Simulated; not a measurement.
# Squeezing and shearing antifluorite-type Li2S, displaced supercell (96 atoms), part 2 of 3

Aim: relax antifluorite-type Li2S, displaced supercell (96 atoms), then change its volume and shape to read moduli from the stress.

Kohn-Sham DFT, PBE, PAW (set soft_2), plane waves.

The cell: 32 S and 64 Li. The Brillouin zone is sampled at Γ only.

So far. Step 2 (Single point at the start): The r.m.s. force at the start is 0.41 eV/Å. Step 3 (Cell and atoms relaxed): The relaxation converged after 4 steps, with a largest force component of 8.2e-4 eV/Å.

## Step 4: Single point at the relaxed geometry

One more single point at the end of the walk gives the fuller output and checks the residual forces.

input.yaml

```yaml
crystal:
  lattice:
    - [11.41708, -4.0e-05, -4.0e-05]
    - [-4.0e-05, 11.41709, 1.0e-05]
    - [-4.0e-05, 1.0e-05, 11.41708]
  atoms:
    - { symbol: S, position: [0.9993, 0.00073, 0.99907] }
    - { symbol: Li, position: [0.12429, 0.12574, 0.12405] }
    - { symbol: Li, position: [0.37433, 0.37578, 0.37408] }
    - { symbol: S, position: [0.99931, 0.25073, 0.24906] }
    - { symbol: Li, position: [0.12433, 0.37573, 0.37406] }
    - { symbol: Li, position: [0.37429, 0.12578, 0.1241] }
    [... 84 atom lines left out ...]
    - { symbol: S, position: [0.74933, 0.50072, 0.74906] }
    - { symbol: Li, position: [0.8743, 0.62572, 0.87406] }
    - { symbol: Li, position: [0.62432, 0.8757, 0.62403] }
    - { symbol: S, position: [0.74931, 0.7507, 0.49905] }
    - { symbol: Li, position: [0.87432, 0.8757, 0.62406] }
    - { symbol: Li, position: [0.62431, 0.62572, 0.87406] }
kpoints:
  mp_grid: { grid: [1, 1, 1] }
hamiltonian:
  xc: pbe
scf:
  occupations: { method: fermi_dirac, width: 0.05 }
output:
  forces: true
  stress: true
  populations: intrinsic
  dos:
    method: { smearing: { sigma: 0.08 } }
    de: 0.1
    projected: { site_lists: { Li: [Li], S: [S] } }
  eigenvalues: true
  write_density: true
  write_potential: true
  volumetric_format: npy
```

On the command line:

```console
> dft run input.yaml --threads 4 --pin off --max-ram 8192MiB --backend cpu --events-out ev --progress --plain --runs-dir out
```

Numbers of over 12 decimals in the logs are rounded to 6 here.

Output:

```text
[...]
Crystal: 96 atoms, lattice volume = 1488.214 Å³
Basis set: ecut = 420 eV, 28991 PW (Γ), exchange–correlation on 160×160×160 points (8 copies of the dense FFT grid, shifted against one another)
Bands: 288, of which v1, the nominal top of the filled ones, is band 192 counted from 1 (191 counted from 0)
Symmetry: 1 space group operations
[...]
k-points: 1
[...]
SCF iter   1: F=—  HF=-42095.963930 eV  |F-HF|=—  |Δ(HF+E_count)|=         —  Δρ=3.00e-4  dr2=1.51e-3  ethr=1.77e-3  ⟨swp⟩=5.0  Hψ=1096  notcnv=0  defer=34
[...]
SCF iter   6: F=-42095.941580 eV  HF=-42095.941580 eV  |F-HF|=4.85e-9  |Δ(HF+E_count)|=   1.49e-7  Δρ=3.21e-7  dr2=1.97e-9  ethr=1.02e-11  ⟨swp⟩=23.0  Hψ=2846  notcnv=0
SCF 1 converged in 6 iterations: F = -42095.941580 eV  dr2 = 1.97e-9
[...]
SCF converged after 6 iterations
Free energy (F): -42095.941580 eV
[...]
Internal energy: -42095.941580 eV  (E = F + TS)
E sigma→0 (E₀):  -42095.941580 eV
Fermi energy:    4.003411 eV
[...]
--- Forces (eV/Å), atoms counted from 1 ---
  atom   1  S      0.00016466     0.00007704    -0.00036485
  atom   2  Li     0.00033450    -0.00004749     0.00017321
  atom   3  Li    -0.00024506    -0.00051906     0.00016118
  atom   4  S     -0.00036124    -0.00003499    -0.00046188
  atom   5  Li    -0.00003462     0.00016875     0.00031019
  atom   6  Li     0.00028221    -0.00054237    -0.00052198
  atom   7  S     -0.00015114    -0.00034982     0.00024747
  atom   8  Li    -0.00010592    -0.00028014    -0.00047073
  atom   9  Li     0.00071314     0.00007402    -0.00040395
  atom  10  S      0.00008132    -0.00019445     0.00013276
  atom  11  Li     0.00029838    -0.00037801     0.00006109
  atom  12  Li     0.00037335    -0.00010362     0.00039012
  atom  13  S     -0.00007952     0.00039809    -0.00056641
  atom  14  Li    -0.00022263     0.00030657     0.00018396
[...]
atom  95  Li    -0.00011091     0.00018321    -0.00005799
  atom  96  Li     0.00006116     0.00023047     0.00046489
  max |Σ_I F_I| component: 9.52e-6 eV/Å
--- Stress (GPa, compression-positive) ---
       -0.001961       0.000188       0.000200
        0.000188      -0.002019      -0.000086
        0.000200      -0.000086      -0.001961
  P = ⅓ Tr σ = -0.0020 GPa (-0.020 kbar)
--- Band table (eV) ---
[...]
--- intrinsic populations: 96 sites ---
  site symbol       q [e]
     0      S      7.2784
     1     Li      2.3608
     2     Li      2.3608
[...]
95     Li      2.3608
  spilling = 0.000000 (of n_electrons = 384.000000)
```

The job ended after 8 s (4 threads of Intel Xeon 6975P-C (Granite Rapids), shared host; peak memory 1.6 GiB; 29 s of CPU time).

Numbers from this run:

```
free energy                                      : -42095.9416 eV
free energy per atom                             : -438.4994 eV/atom
SCF cycles                                       : 6
pressure                                         : -0.001981 GPa
r.m.s. force component                           : 0.00033 eV/Å
longest force                                    : 0.0011 eV/Å
Fermi energy                                     : 4.003 eV
gap (highest filled to lowest empty level) : 3.391 eV
```

Intrinsic-atomic-orbital charges by element:

```tsv
element	coordination	atoms	mean charge (e)	spread	least	most
Li	all	64	0.639	0	0.639	0.639
S	all	32	-1.28	0	-1.28	-1.28
```

Density of states as counts of states in windows of 1 eV (from the Fermi level), total and the larger projections:

```tsv
from (eV)	to (eV)	total	S p	Li s	S s
-18	-13	0.0	0.0	0.0	0.0
-13	-12	63.7	0.0	9.3	54.1
-12	-11	0.3	0.0	0.0	0.3
-11	-5	0.0	0.0	0.0	0.0
-5	-4	9.7	7.2	2.4	0.1
-4	-3	98.4	84.7	10.4	1.0
-3	-2	77.9	74.0	1.5	0.4
-2	-1	6.0	6.0	0.0	0.0
-1	1	0.0	0.0	0.0	0.0
1	2	6.0	0.0	0.0	0.0
2	3	2.2	0.0	1.2	0.9
3	4	23.8	2.0	4.3	1.8
4	5	64.8	0.4	15.3	1.3
```

The curve was stored every 0.10 eV, coarse against its broadening of 0.08 eV, so these counts are rough.

The stored curve holds about 256 of the 384 electrons; the rest, give or take the few that broadening carries across the Fermi level, lie in deeper levels below its range.

The levels nearest the highest filled one (over half full), pooled over k-points and spins:

```tsv
level less the highest filled one (eV)	occupation
-0.503	2
-0.503	2
-0.503	2
-1.0e-4	2
0	2
0	2
3.39	0
3.39	0
3.39	0
4.24	0
4.79	0
4.79	0
```

Valence density in the ac plane at fractional y = 0.126, with atoms of Li within 0.2 Å of it. It is the smooth field of the valence electrons, not physical close to the nuclei.

Ten steps, logarithmic in the rise over the least value, from '0' (0.1 e/Å³) to '9' (5.8 e/Å³), each cell a mean:
```
11000011110000111100001111000011
00034100000342000003410000034200
00489610003997000048961000399700
00378500002786000037850000278600
11011001110110011101100111011001
11000011110000111100001111000011
11000011110000111100001111000011
00135200000442000013520000044200
00489610003997000048961000399700
00378500002785000037850000278500
11001001110010011100100111001001
11000011110000111100001111000011
11000011110000111100001111000011
00034100000342000003410000034200
00489610003997000048961000399700
00378500002785000037850000278600
11011001110110011101100111011001
11000011110000111100001111000011
11000011110000111100001111000011
00135200000442000013520000044200
00489610003997000048961000399700
00378500002785000037850000278500
11001001110010011100100111001001
11000011110000111100001111000011
```
Columns run along a (11.4 Å), rows up along c (11.4 Å). Atoms in or near the plane, at fractional coordinates: Li at (0.12, 0.12), Li at (0.37, 0.12), Li at (0.37, 0.37), Li at (0.12, 0.37), Li at (0.12, 0.62), Li at (0.37, 0.62), Li at (0.37, 0.87), Li at (0.12, 0.87), Li at (0.62, 0.12), Li at (0.87, 0.12), Li at (0.87, 0.37), Li at (0.62, 0.37), Li at (0.62, 0.62), Li at (0.87, 0.62) and more.

Electrostatic potential energy in the ac plane at fractional y = 0.126, with atoms of Li within 0.2 Å of it. With pseudopotentials it is smooth inside the atoms' cores, unlike the true potential.

Values in eV, 13 rows by 16 columns, each cell a mean:
```
  6   2   1   5   6   2   1   5   6   2   1   5   6   2   1   5
  4 -14 -21   2   4 -14 -21   2   4 -14 -21   2   4 -14 -21   2
  6   1   0   5   6   1   0   5   6   1   0   5   6   1   0   5
  6   4   4   6   6   4   4   6   6   4   4   6   6   4   4   6
  4 -12 -18   3   5 -12 -18   3   4 -12 -18   3   5 -12 -18   3
  5  -3  -6   4   5  -3  -6   4   5  -3  -6   4   5  -3  -6   4
  6   5   5   6   6   5   5   6   6   5   5   6   6   5   5   6
  5  -7 -12   4   5  -7 -12   4   5  -7 -12   4   5  -7 -12   4
  5  -9 -13   3   5  -8 -13   3   5  -8 -13   3   5  -8 -13   3
  6   5   5   6   6   5   5   6   6   5   5   6   6   5   5   6
  5  -2  -5   5   5  -2  -5   5   5  -2  -5   5   5  -2  -5   5
  4 -13 -19   3   4 -13 -18   3   4 -13 -19   3   4 -13 -19   3
  6   4   3   6   6   4   3   6   6   4   3   6   6   4   3   6
```
Columns run along a (11.4 Å; values clipped at the 3rd and 97th percentile), rows up along c (11.4 Å). Atoms in or near the plane, at fractional coordinates: Li at (0.12, 0.12), Li at (0.37, 0.12), Li at (0.37, 0.37), Li at (0.12, 0.37), Li at (0.12, 0.62), Li at (0.37, 0.62), Li at (0.37, 0.87), Li at (0.12, 0.87), Li at (0.62, 0.12), Li at (0.87, 0.12), Li at (0.87, 0.37), Li at (0.62, 0.37), Li at (0.62, 0.62), Li at (0.87, 0.62) and more.

Filled and empty levels are parted by 3.39 eV at Γ alone; the mesh holds the band edges only if they fold onto it, so the gap at this level can be narrower or closed, while semilocal functionals tend to narrow gaps against experiment. Mean intrinsic-atomic-orbital charges: Li +0.64, S -1.28 e.

## Step 5: Volume -3 %

The relaxed cell is scaled evenly and the atoms are relaxed again; the stress at the end gives one point of P(V).

input.yaml, the sections that differ from step 4:

```yaml
crystal:
  lattice:
    - [11.30175, -4.0e-05, -4.0e-05]
    - [-4.0e-05, 11.30176, 1.0e-05]
    - [-4.0e-05, 1.0e-05, 11.30175]
  atoms:
    [... the 96 atom lines of step 4 ...]
output:
  forces: true
  eigenvalues: true
  stress: true
relax:
  f_tol: 0.05
  max_steps: 70
# kpoints, hamiltonian, scf: as in step 4
```

Output:

```text
Warning: output.stress: scf.convergence.dr2_threshold = 1e-7 eV (the SCF's general default) is looser than the 9.6e-9 eV advised for a printed stress (1e-10 eV for each atom of the cell: 96). What an SCF threshold leaves in a stress goes as its square root, and in the free energy as the threshold itself, and one threshold admits the most on a small cell: [...]
[...]
Crystal: 96 atoms, lattice volume = 1443.569 Å³
Basis set: ecut = 420 eV, 28257 PW (Γ), exchange–correlation on 160×160×160 points (8 copies of the dense FFT grid, shifted against one another)
Bands: 288, of which v1, the nominal top of the filled ones, is band 192 counted from 1 (191 counted from 0)
Symmetry: 1 space group operations
[...]
k-points: 1
[...]
SCF iter   1: F=—  HF=-42095.791765 eV  |F-HF|=—  |Δ(HF+E_count)|=         —  Δρ=2.70e-4  dr2=1.07e-3  ethr=1.77e-3  ⟨swp⟩=5.0  Hψ=1098  notcnv=0  defer=34
[...]
SCF iter   6: F=-42095.763495 eV  HF=-42095.763495 eV  |F-HF|=1.99e-8  |Δ(HF+E_count)|=   3.96e-7  Δρ=6.61e-7  dr2=7.34e-9  ethr=4.35e-11  ⟨swp⟩=16.0  Hψ=2049  notcnv=0
SCF 1 converged in 6 iterations: F = -42095.763495 eV  dr2 = 7.34e-9
[...]
relax step   1: F+E_penalty+E_count = -42095.76349523 eV  Δ(F+E_penalty+E_count) = +0.000e0 eV  max|allowed force component| = 9.701e-4 eV/Å  Δτ_max = 0.0000 Å  (6 SCF iters, dr2 threshold 6.25e-5 eV, accepted)
[...]
SCF iter   3: F=-42095.763495 eV  HF=-42095.763495 eV  |F-HF|=5.62e-9  |Δ(HF+E_count)|=   9.15e-9  Δρ=3.98e-7  dr2=1.51e-9  ethr=1.00e-12  ⟨swp⟩=1.0  Hψ=549  notcnv=0
SCF 2 converged in 3 iterations: F = -42095.763495 eV  dr2 = 1.51e-9
relax step   2: F+E_penalty+E_count = -42095.76349523 eV  Δ(F+E_penalty+E_count) = -3.638e-9 eV  max|allowed force component| = 9.703e-4 eV/Å  Δτ_max = 0.0000 Å  (3 SCF iters, accepted)
SCF converged after 3 iterations
Free energy (F): -42095.763495 eV
[...]
Internal energy: -42095.763495 eV  (E = F + TS)
E sigma→0 (E₀):  -42095.763495 eV
Fermi energy:    4.208970 eV
[...]
--- Forces (eV/Å), atoms counted from 1 ---
  atom   1  S      0.00016195     0.00007758    -0.00039742
  atom   2  Li     0.00036312    -0.00005314     0.00017679
  atom   3  Li    -0.00026847    -0.00056882     0.00017217
  atom   4  S     -0.00038639    -0.00004910    -0.00051971
  atom   5  Li    -0.00004993     0.00015044     0.00029398
  atom   6  Li     0.00032078    -0.00058282    -0.00057427
  atom   7  S     -0.00017270    -0.00033813     0.00025518
  atom   8  Li    -0.00011535    -0.00033640    -0.00051778
  atom   9  Li     0.00078009     0.00010690    -0.00040499
  atom  10  S      0.00007320    -0.00019135     0.00014492
  atom  11  Li     0.00033863    -0.00044036     0.00007225
  atom  12  Li     0.00038618    -0.00008279     0.00045671
  atom  13  S     -0.00007933     0.00039489    -0.00059846
  atom  14  Li    -0.00023525     0.00032743     0.00018110
[...]
atom  95  Li    -0.00014357     0.00019538    -0.00007659
  atom  96  Li     0.00008990     0.00022521     0.00046332
  max |Σ_I F_I| component: 9.48e-6 eV/Å
--- Stress (GPa, compression-positive) ---
        1.313255       0.000195       0.000213
        0.000195       1.313195      -0.000103
        0.000213      -0.000103       1.313255
  P = ⅓ Tr σ = 1.3132 GPa (13.132 kbar)
--- Band table (eV) ---
[...]
--- Relaxed structure (2 steps of the walk, 2 accepted, 0 SCFs on fresh bases) ---
  F+E_penalty+E_count = -42095.76349523 eV   max|allowed force component| = 9.703e-4 eV/Å
  atoms:
    - { symbol: S, position: [0.999300, 0.00073, 0.99907] }
    - { symbol: Li, position: [0.124290, 0.12574, 0.12405] }
    - { symbol: Li, position: [0.374330, 0.37578, 0.374080] }
    - { symbol: S, position: [0.999310, 0.25073, 0.24906] }
[...]
- { symbol: Li, position: [0.62431, 0.62572, 0.874060] }
```

Wall time 11 s (4 threads); peak memory 1.6 GiB; 38 s of CPU time.

The program notes that the SCF threshold is loose for the stress.

The relaxation converged after 2 steps, 0 eV below its start, with a largest force component of 9.7e-4 eV/Å.

Volume -3 %: the energy stands 0.178 eV above that of the reference, at a pressure of 1.31 GPa.

## Step 6: Volume +3 %

The relaxed cell is scaled to another volume.

input.yaml, the sections that differ from step 5:

```yaml
crystal:
  lattice:
    - [11.53013, -4.0e-05, -4.0e-05]
    - [-4.0e-05, 11.53014, 1.0e-05]
    - [-4.0e-05, 1.0e-05, 11.53013]
  atoms:
    [... the 96 atom lines of step 4 ...]
# kpoints, hamiltonian, scf, output, relax: as in step 5
```

Output:

```text
[...]
Crystal: 96 atoms, lattice volume = 1532.862 Å³
Basis set: ecut = 420 eV, 30047 PW (Γ), exchange–correlation on 160×160×160 points (8 copies of the dense FFT grid, shifted against one another)
Bands: 288, of which v1, the nominal top of the filled ones, is band 192 counted from 1 (191 counted from 0)
Symmetry: 1 space group operations
[...]
k-points: 1
[...]
SCF iter   1: F=—  HF=-42095.799404 eV  |F-HF|=—  |Δ(HF+E_count)|=         —  Δρ=2.99e-4  dr2=1.53e-3  ethr=1.77e-3  ⟨swp⟩=5.0  Hψ=1097  notcnv=0  defer=33
[...]
SCF iter   5: F=-42095.778962 eV  HF=-42095.778962 eV  |F-HF|=1.17e-7  |Δ(HF+E_count)|=   2.57e-6  Δρ=1.83e-6  dr2=6.47e-8  ethr=1.53e-10  ⟨swp⟩=2.0  Hψ=324  notcnv=0
SCF iter   6: F=-42095.778962 eV  HF=-42095.778962 eV  |F-HF|=6.21e-9  |Δ(HF+E_count)|=   1.30e-7  Δρ=4.42e-7  dr2=4.70e-9  ethr=1.69e-11  ⟨swp⟩=2.0  Hψ=844  notcnv=0
SCF 1 converged in 6 iterations: F = -42095.778962 eV  dr2 = 4.70e-9
[...]
relax step   1: F+E_penalty+E_count = -42095.77896246 eV  Δ(F+E_penalty+E_count) = +0.000e0 eV  max|allowed force component| = 9.059e-4 eV/Å  Δτ_max = 0.0000 Å  (6 SCF iters, dr2 threshold 6.25e-5 eV, accepted)
[...]
SCF iter   3: F=-42095.778962 eV  HF=-42095.778962 eV  |F-HF|=6.11e-9  |Δ(HF+E_count)|=   6.59e-9  Δρ=4.71e-7  dr2=2.13e-9  ethr=1.14e-12  ⟨swp⟩=1.0  Hψ=502  notcnv=0
SCF 2 converged in 3 iterations: F = -42095.778962 eV  dr2 = 2.13e-9
relax step   2: F+E_penalty+E_count = -42095.77896246 eV  Δ(F+E_penalty+E_count) = -6.839e-10 eV  max|allowed force component| = 9.057e-4 eV/Å  Δτ_max = 0.0000 Å  (3 SCF iters, accepted)
SCF converged after 3 iterations
Free energy (F): -42095.778962 eV
[...]
Internal energy: -42095.778962 eV  (E = F + TS)
E sigma→0 (E₀):  -42095.778962 eV
Fermi energy:    3.809959 eV
[...]
Σ components = -42095.778962   (vs F -42095.778962, Δ=0.00e0)
--- Forces (eV/Å), atoms counted from 1 ---
  atom   1  S      0.00016698     0.00007617    -0.00033480
  atom   2  Li     0.00031096    -0.00004259     0.00016955
  atom   3  Li    -0.00022202    -0.00047301     0.00014922
  atom   4  S     -0.00033760    -0.00002170    -0.00040857
[...]
atom  96  Li     0.00003592     0.00023827     0.00046697
  max |Σ_I F_I| component: 9.86e-6 eV/Å
--- Stress (GPa, compression-positive) ---
       -1.138399       0.000181       0.000189
        0.000181      -1.138455      -0.000072
        0.000189      -0.000072      -1.138399
  P = ⅓ Tr σ = -1.1384 GPa (-11.384 kbar)
--- Band table (eV) ---
[...]
--- Relaxed structure (2 steps of the walk, 2 accepted, 0 SCFs on fresh bases) ---
  F+E_penalty+E_count = -42095.77896246 eV   max|allowed force component| = 9.057e-4 eV/Å
  atoms:
    - { symbol: S, position: [0.999300, 0.00073, 0.999070] }
    - { symbol: Li, position: [0.124290, 0.12574, 0.124050] }
    - { symbol: Li, position: [0.374330, 0.375780, 0.37408] }
    - { symbol: S, position: [0.999310, 0.25073, 0.249060] }
[...]
- { symbol: Li, position: [0.62431, 0.62572, 0.874060] }
```

The job ended after 12 s (4 threads; peak memory 1.6 GiB; 45 s of CPU time).

The relaxation converged after 2 steps, 0 eV below its start, with a largest force component of 9.1e-4 eV/Å.

Volume +3 %: the energy stands 0.163 eV above that of the reference, at a pressure of -1.14 GPa.

## Step 7: Volume -6 %

The relaxed cell is scaled to another volume.

input.yaml, the sections that differ from step 6:

```yaml
crystal:
  lattice:
    - [11.18401, -4.0e-05, -4.0e-05]
    - [-4.0e-05, 11.18402, 1.0e-05]
    - [-4.0e-05, 1.0e-05, 11.18401]
  atoms:
    [... the 96 atom lines of step 4 ...]
# kpoints, hamiltonian, scf, output, relax: as in step 6
```

Output:

```text
[...]
Crystal: 96 atoms, lattice volume = 1398.920 Å³
Basis set: ecut = 420 eV, 27369 PW (Γ), exchange–correlation on 150×150×150 points (8 copies of the dense FFT grid, shifted against one another)
Bands: 288, of which v1, the nominal top of the filled ones, is band 192 counted from 1 (191 counted from 0)
Symmetry: 1 space group operations
[...]
k-points: 1
[...]
SCF iter   1: F=—  HF=-42095.224870 eV  |F-HF|=—  |Δ(HF+E_count)|=         —  Δρ=2.49e-4  dr2=7.32e-4  ethr=1.77e-3  ⟨swp⟩=5.0  Hψ=1097  notcnv=0  defer=38
[...]
SCF iter   5: F=-42095.190279 eV  HF=-42095.190279 eV  |F-HF|=3.16e-7  |Δ(HF+E_count)|=   3.51e-6  Δρ=2.86e-6  dr2=1.97e-7  ethr=5.24e-10  ⟨swp⟩=2.0  Hψ=324  notcnv=0  defer=75
SCF iter   6: F=-42095.190280 eV  HF=-42095.190279 eV  |F-HF|=1.63e-8  |Δ(HF+E_count)|=   3.61e-7  Δρ=8.88e-7  dr2=8.64e-9  ethr=5.12e-11  ⟨swp⟩=17.0  Hψ=2168  notcnv=0
SCF 1 converged in 6 iterations: F = -42095.190280 eV  dr2 = 8.64e-9
[...]
relax step   1: F+E_penalty+E_count = -42095.19027950 eV  Δ(F+E_penalty+E_count) = +0.000e0 eV  max|allowed force component| = 1.057e-3 eV/Å  Δτ_max = 0.0000 Å  (6 SCF iters, dr2 threshold 6.25e-5 eV, accepted)
[...]
SCF iter   2: F=-42095.190279 eV  HF=-42095.190279 eV  |F-HF|=5.94e-9  |Δ(HF+E_count)|=   1.38e-6  Δρ=1.16e-6  dr2=1.90e-8  ethr=1.19e-11  ⟨swp⟩=5.0  Hψ=948  notcnv=0
SCF 2 converged in 2 iterations: F = -42095.190279 eV  dr2 = 1.90e-8
relax step   2: F+E_penalty+E_count = -42095.19027950 eV  Δ(F+E_penalty+E_count) = +4.329e-9 eV  max|allowed force component| = 1.057e-3 eV/Å  Δτ_max = 0.0000 Å  (2 SCF iters, accepted)
SCF converged after 2 iterations
Free energy (F): -42095.190279 eV
[...]
Internal energy: -42095.190279 eV  (E = F + TS)
E sigma→0 (E₀):  -42095.190279 eV
Fermi energy:    4.427768 eV
[...]
Σ components = -42095.190279   (vs F -42095.190279, Δ=0.00e0)
--- Forces (eV/Å), atoms counted from 1 ---
  atom   1  S      0.00016006     0.00007725    -0.00043143
  atom   2  Li     0.00039135    -0.00006047     0.00018027
  atom   3  Li    -0.00029623    -0.00062293     0.00018375
  atom   4  S     -0.00041267    -0.00006498    -0.00058403
[...]
atom  96  Li     0.00012375     0.00021708     0.00046111
  max |Σ_I F_I| component: 3.86e-7 eV/Å
--- Stress (GPa, compression-positive) ---
        2.837925       0.000203       0.000229
        0.000203       2.837863      -0.000122
        0.000229      -0.000122       2.837926
  P = ⅓ Tr σ = 2.8379 GPa (28.379 kbar)
--- Band table (eV) ---
[...]
--- Relaxed structure (2 steps of the walk, 2 accepted, 0 SCFs on fresh bases) ---
  F+E_penalty+E_count = -42095.19027950 eV   max|allowed force component| = 1.057e-3 eV/Å
  atoms:
    - { symbol: S, position: [0.999300, 0.00073, 0.999070] }
    - { symbol: Li, position: [0.124290, 0.12574, 0.124050] }
    - { symbol: Li, position: [0.37433, 0.37578, 0.374080] }
    - { symbol: S, position: [0.999310, 0.250730, 0.249060] }
[...]
- { symbol: Li, position: [0.624310, 0.625720, 0.87406] }
```

The job ended after 9.9 s (4 threads; peak memory 1.5 GiB; 36 s of CPU time).

The relaxation converged after 2 steps, -1.0e-6 eV below its start, with a largest force component of 0.0011 eV/Å.

Volume -6 %: the energy stands 0.751 eV above that of the reference, at a pressure of 2.84 GPa.

## Step 8: Volume +6 %

The relaxed cell is scaled to another volume.

Input and log are left out; they have the form of those shown for this kind of step.

Run time: 12 s. Hardware: 4 threads of Intel Xeon 6975P-C (Granite Rapids), shared host; peak memory 1.7 GiB.

The relaxation converged after 2 steps, 0 eV below its start, with a largest force component of 8.9e-4 eV/Å.

Volume +6 %: the energy stands 0.620 eV above that of the reference, at a pressure of -2.12 GPa.

[end of part 2 of 3]

[Logs are printed without paths, hosts, clocks, repeated set-up lines and the standing remarks that a program may print on its own settings, such as how far it seeks lower states.]

[Hosts, paths, dates, database ids (printed as entryN), source tags and the programs' standing remarks are cut or masked in the printed files.]
